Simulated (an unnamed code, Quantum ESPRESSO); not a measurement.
# Mode couplings of AlRh in the L11 ordering in a second program, part 6 of 6

Each step names its level of theory.

So far, highest frequency, solved or plainly interpolated (cm⁻¹): step 4 (phonons and couplings with ph.x: cold smearing of 0.2 eV) 348. The relaxed cell has a = 2.839, c = 11.853 Å (conventional setting).

The structure was built from a prototype and need not be the compound's stable phase.

## 7. Coupling and resistivity: cold smearing of 0.2 eV (continued)

Level of this step: DFT PBEsol, scalar-relativistic, plane waves, PAW (unnamed code).

Some points of the scattering mesh along the symmetry lines, up to three branches each (those of largest λ), at most 39 rows; the frequencies are those of the scattering step, which can differ from the solved and plainly interpolated ones; single rows converge slowly. Mode couplings:

| q1 | q2 | q3 | branch | ħω (meV) | λ_q | half width (meV) |
| --- | --- | --- | --- | --- | --- | --- |
| 0.1667 | 0.1667 | 0.1667 | 1 | 4.33 | 0.184 | 0.00719 |
| 0.1667 | 0.1667 | 0.1667 | 2 | 4.33 | 0.184 | 0.00719 |
| 0.1667 | 0.1667 | 0.1667 | 3 | 11.8 | 0.197 | 0.0571 |
| 0.3333 | 0.3333 | 0.3333 | 1 | 7.32 | 0.201 | 0.0225 |
| 0.3333 | 0.3333 | 0.3333 | 2 | 7.32 | 0.201 | 0.0225 |
| 0.3333 | 0.3333 | 0.3333 | 6 | 47.93 | 0.259 | 1.24 |
| 0.5 | 0 | 0 | 1 | 17.73 | 0.0671 | 0.044 |
| 0.5 | 0 | 0 | 2 | 18.34 | 0.0532 | 0.0373 |
| 0.5 | 0 | 0 | 3 | 25.5 | 0.0621 | 0.0843 |
| 0.3333 | 0 | 0 | 1 | 15.21 | 0.0948 | 0.0458 |
| 0.3333 | 0 | 0 | 3 | 22.42 | 0.131 | 0.138 |
| 0.3333 | 0 | 0 | 5 | 37.15 | 0.116 | 0.335 |
| 0.1667 | 0 | 0 | 1 | 8.65 | 0.119 | 0.0187 |
| 0.1667 | 0 | 0 | 3 | 13.56 | 0.119 | 0.0458 |
| 0.1667 | 0 | 0 | 5 | 28.46 | 0.143 | 0.241 |
| 0.3333 | 0 | 0.3333 | 1 | 12.23 | 0.0973 | 0.0304 |
| 0.3333 | 0 | 0.3333 | 2 | 12.8 | 0.258 | 0.0882 |
| 0.3333 | 0 | 0.3333 | 3 | 20.09 | 0.183 | 0.154 |
| 0.1667 | 0 | 0.1667 | 2 | 8.34 | 0.33 | 0.0479 |
| 0.1667 | 0 | 0.1667 | 3 | 15.34 | 0.23 | 0.113 |
| 0.1667 | 0 | 0.1667 | 5 | 28.28 | 0.119 | 0.198 |

Largest shares of lambda; single rows converge slowly. Strongest modes:

| q1 | q2 | q3 | star | branch | ħω (meV) | λ_q | half width (meV) |
| --- | --- | --- | --- | --- | --- | --- | --- |
| 0.25 | 0.4167 | -0.5 | 12 | 2 | 14.28 | 0.3822 | 0.1627 |
| 0.3333 | -0.5 | -0.4167 | 12 | 2 | 13.98 | 0.3775 | 0.154 |
| 0.3333 | 0.4167 | -0.4167 | 12 | 2 | 13.62 | 0.3586 | 0.1388 |
| 0.25 | 0.3333 | -0.5 | 12 | 1 | 12.55 | 0.3183 | 0.1046 |
| 0.1667 | 0.3333 | 0.4167 | 12 | 2 | 13.81 | 0.3077 | 0.1224 |
| 0.1667 | 0.25 | 0.4167 | 12 | 1 | 12.42 | 0.2912 | 0.09383 |
| 0.3333 | 0.4167 | -0.5 | 12 | 2 | 11.57 | 0.2851 | 0.07963 |
| 0.25 | 0.3333 | 0.4167 | 12 | 2 | 11.73 | 0.2811 | 0.08071 |

300 K. Table of cumulative share of the conductivity, along x by mean free path:

| mean free path (nm) | cumulative share of the conductivity, along x |
| --- | --- |
| 1.26 | 0.00403 |
| 1.41 | 0.00626 |
| 1.58 | 0.00685 |
| 1.78 | 0.00788 |
| 2.00 | 0.0138 |
| 2.24 | 0.0244 |
| 2.51 | 0.0485 |
| 2.82 | 0.0817 |
| 3.16 | 0.115 |
| 3.55 | 0.148 |
| 3.98 | 0.196 |
| 4.47 | 0.261 |
| 5.01 | 0.330 |
| 5.62 | 0.384 |
| 6.31 | 0.422 |
| 7.08 | 0.478 |
| 7.94 | 0.560 |
| 8.91 | 0.639 |
| 10 | 0.717 |
| 11.2 | 0.867 |
| 12.6 | 0.944 |

Resistivity by mesh:

| mesh | T (K) | mean rho (μΩ cm) |
| --- | --- | --- |
| 12x12x12 | 20 | 0.008932 |
| 12x12x12 | 300 | 13.82 |
| 12x12x12 | 800 | 39.35 |
| 6x6x6 | 20 | 0.008631 |
| 6x6x6 | 300 | 16.95 |
| 6x6x6 | 800 | 46.11 |
| 3x3x3 | 20 | 0.006662 |
| 3x3x3 | 300 | 18.59 |
| 3x3x3 | 800 | 52.05 |

The modes has structure finer than the step of the table below, so its rows give means over 20 cm⁻¹, whole bins alone (the curve runs from -10 to 425 cm⁻¹). Peaks (cm⁻¹: height): Al 241.9: 0.0214, 321.3: 0.0529; Rh 148.8: 0.0439, 321.3: 0.0057.

Phonopy on the run's constants, 21x21x21 mesh, Gaussian sigma 3.1 cm⁻¹. The modes by wavenumber; means over each step; values in 1/cm⁻¹/cell:

| wavenumber (cm⁻¹) | Al | Rh |
| --- | --- | --- |
| 0 | 6.8e-6 | 2.0e-5 |
| 20 | 7.4e-5 | 3.1e-4 |
| 40 | 3.0e-4 | 0.00139 |
| 60 | 6.4e-4 | 0.00397 |
| 80 | 0.00106 | 0.00808 |
| 100 | 0.00191 | 0.0144 |
| 120 | 0.00335 | 0.0270 |
| 140 | 0.00272 | 0.0392 |
| 160 | 0.00188 | 0.0253 |
| 180 | 0.00172 | 0.0128 |
| 200 | 0.00793 | 0.00572 |
| 220 | 0.0110 | 0.00138 |
| 240 | 0.0181 | 0.00208 |
| 260 | 0.0126 | 9.7e-4 |
| 280 | 0.00959 | 4.7e-4 |
| 300 | 0.0108 | 3.8e-4 |
| 320 | 0.0387 | 0.00375 |
| 340 | 0.0196 | 0.00230 |
| 360 | 0.00499 | 3.9e-4 |
| 380 | 0.00235 | 8.0e-5 |
| 400 | 6.6e-4 | 7.3e-6 |

Harmonic mean-square displacement, third of the trace. U eq, by row:

| T (K) | Al1 U_eq (Å²) | Rh2 U_eq (Å²) |
| --- | --- | --- |
| 0 | 0.00253 | 0.00127 |
| 100 | 0.00305 | 0.00202 |
| 300 | 0.00599 | 0.00508 |
| 600 | 0.01126 | 0.00997 |

The crystal's axes are tilted against x, y and z, so components by x, y and z mix them. By its own test the run is not converged in the mesh. λ = 0.539 and 13.8 μΩ cm at 300 K. The run's own test puts 26 % between its two finest meshes on the component of the resistivity at 300 K that moves most, so it is not converged.

## 8. Results

```
run                                                                                            : PBEsol, q 2×2×2, k 6×6×6, scattering 12×12×12 (cold smearing of 0.2 eV)
coupling constant λ                                                                            : 0.539
log mean phonon energy ħω_log                                                                  : 17.8 meV
states at the Fermi level                                                                      : 0.664 states/eV/spin/cell
resistivity at 300 K, principal values                                                         : 8.66, 16.4, 16.4 μΩ cm
Drude plasma energy                                                                            : 6.91 eV
resistivity times mean free path                                                               : 7.16 × 10⁻¹⁶ Ω m²
change between its two finest scattering meshes                                                : λ 2 %, resistivity at 300 K 26 %
time of that run                                                                               : 58 s
coupling λ by Gaussian sums at 0.2 eV, Quantum ESPRESSO, GBRV, cutoff 612 eV, q 2×2×2, k 8×8×8 : 0.652
coupling λ by Gaussian sums at 0.2 eV, Quantum ESPRESSO, GBRV, cutoff 476 eV, q 2×2×2, k 8×8×8 : 0.668
```

What this shows: On the last rung that gave a resistivity at the base settings (q 2×2×2, k 6×6×6, scattering 12×12×12), AlRh in the L11 ordering has λ = 0.54 and a phonon-limited resistivity of 13.8 μΩ cm at 300 K. Under gradient-corrected functionals ph.x can misplace modes where the density is low; no frozen-phonon run checks these frequencies. In the last run that gave them, λ from the Gaussian sums still varies by a factor of 1.3 between widths of 0.1 and 0.4 eV; these sums hold few wavevectors and leave out the zone centre. The coupling is moderate (λ = 0.54 in the run with cold smearing of 0.2 eV), so phonons raise the electrons' mass at the Fermi surface by about 54 %. Values of ρ(T) under 50 K rest on the softest modes, mostly interpolated ones, and are the least sure of the table. The high-temperature form ρ = 2π k_B T λ_tr/(ħ ε₀ ω_p²) gives 14.0 μΩ cm along x at 300 K, against 13.8 from the Boltzmann equation. The three lowest branches give 81 % of λ. By the run's own test, which takes the component that moves most, the resistivity at 300 K moves by 26 % between its two finest scattering meshes, so it is not converged. In the run quoted no mode is imaginary at the wavevectors of the 2×2×2 mesh; wavevectors off that mesh are interpolated. Only scattering by harmonic phonons counts; impurities, grain boundaries and thermal expansion are left out. The crystal's axes are tilted against x, y and z, so components by x, y and z (plasma energy, λ_tr, Hall coefficient) mix them and can look isotropic. The structure was built by hand as an ordered model, and its stability against other phases was not tested.

Wall times in the study that this comes from, which may hold more runs than are used here (PBEsol, AlRh, 2 atoms), on shared hosts:

| program | run | k-mesh | cutoff | q-mesh | dense mesh | hardware | wall time |
| --- | --- | --- | --- | --- | --- | --- | --- |
| unnamed code | cell relaxation | 12×12×12 | 420 eV | – | – | 4 threads of Arm Neoverse V1 | 4.6 s |
| unnamed code | DFPT phonons and electron-phonon coupling | 6×6×6 | 420 eV | 2×2×2 | 12×12×12 | 4 threads of Arm Neoverse V1 | 58 s |

Each time is that of one step. Some steps read the files of earlier runs, which need not all be listed here.

[Logs are printed without paths, hosts, clocks, repeated set-up lines and the standing remarks that a program may print on its own settings, such as how far it seeks lower states.]

[Hosts, paths, dates, database ids (printed as entryN), source tags and the programs' standing remarks are cut or masked in the printed files.]

[This study's Quantum ESPRESSO runs used version 7.5.]
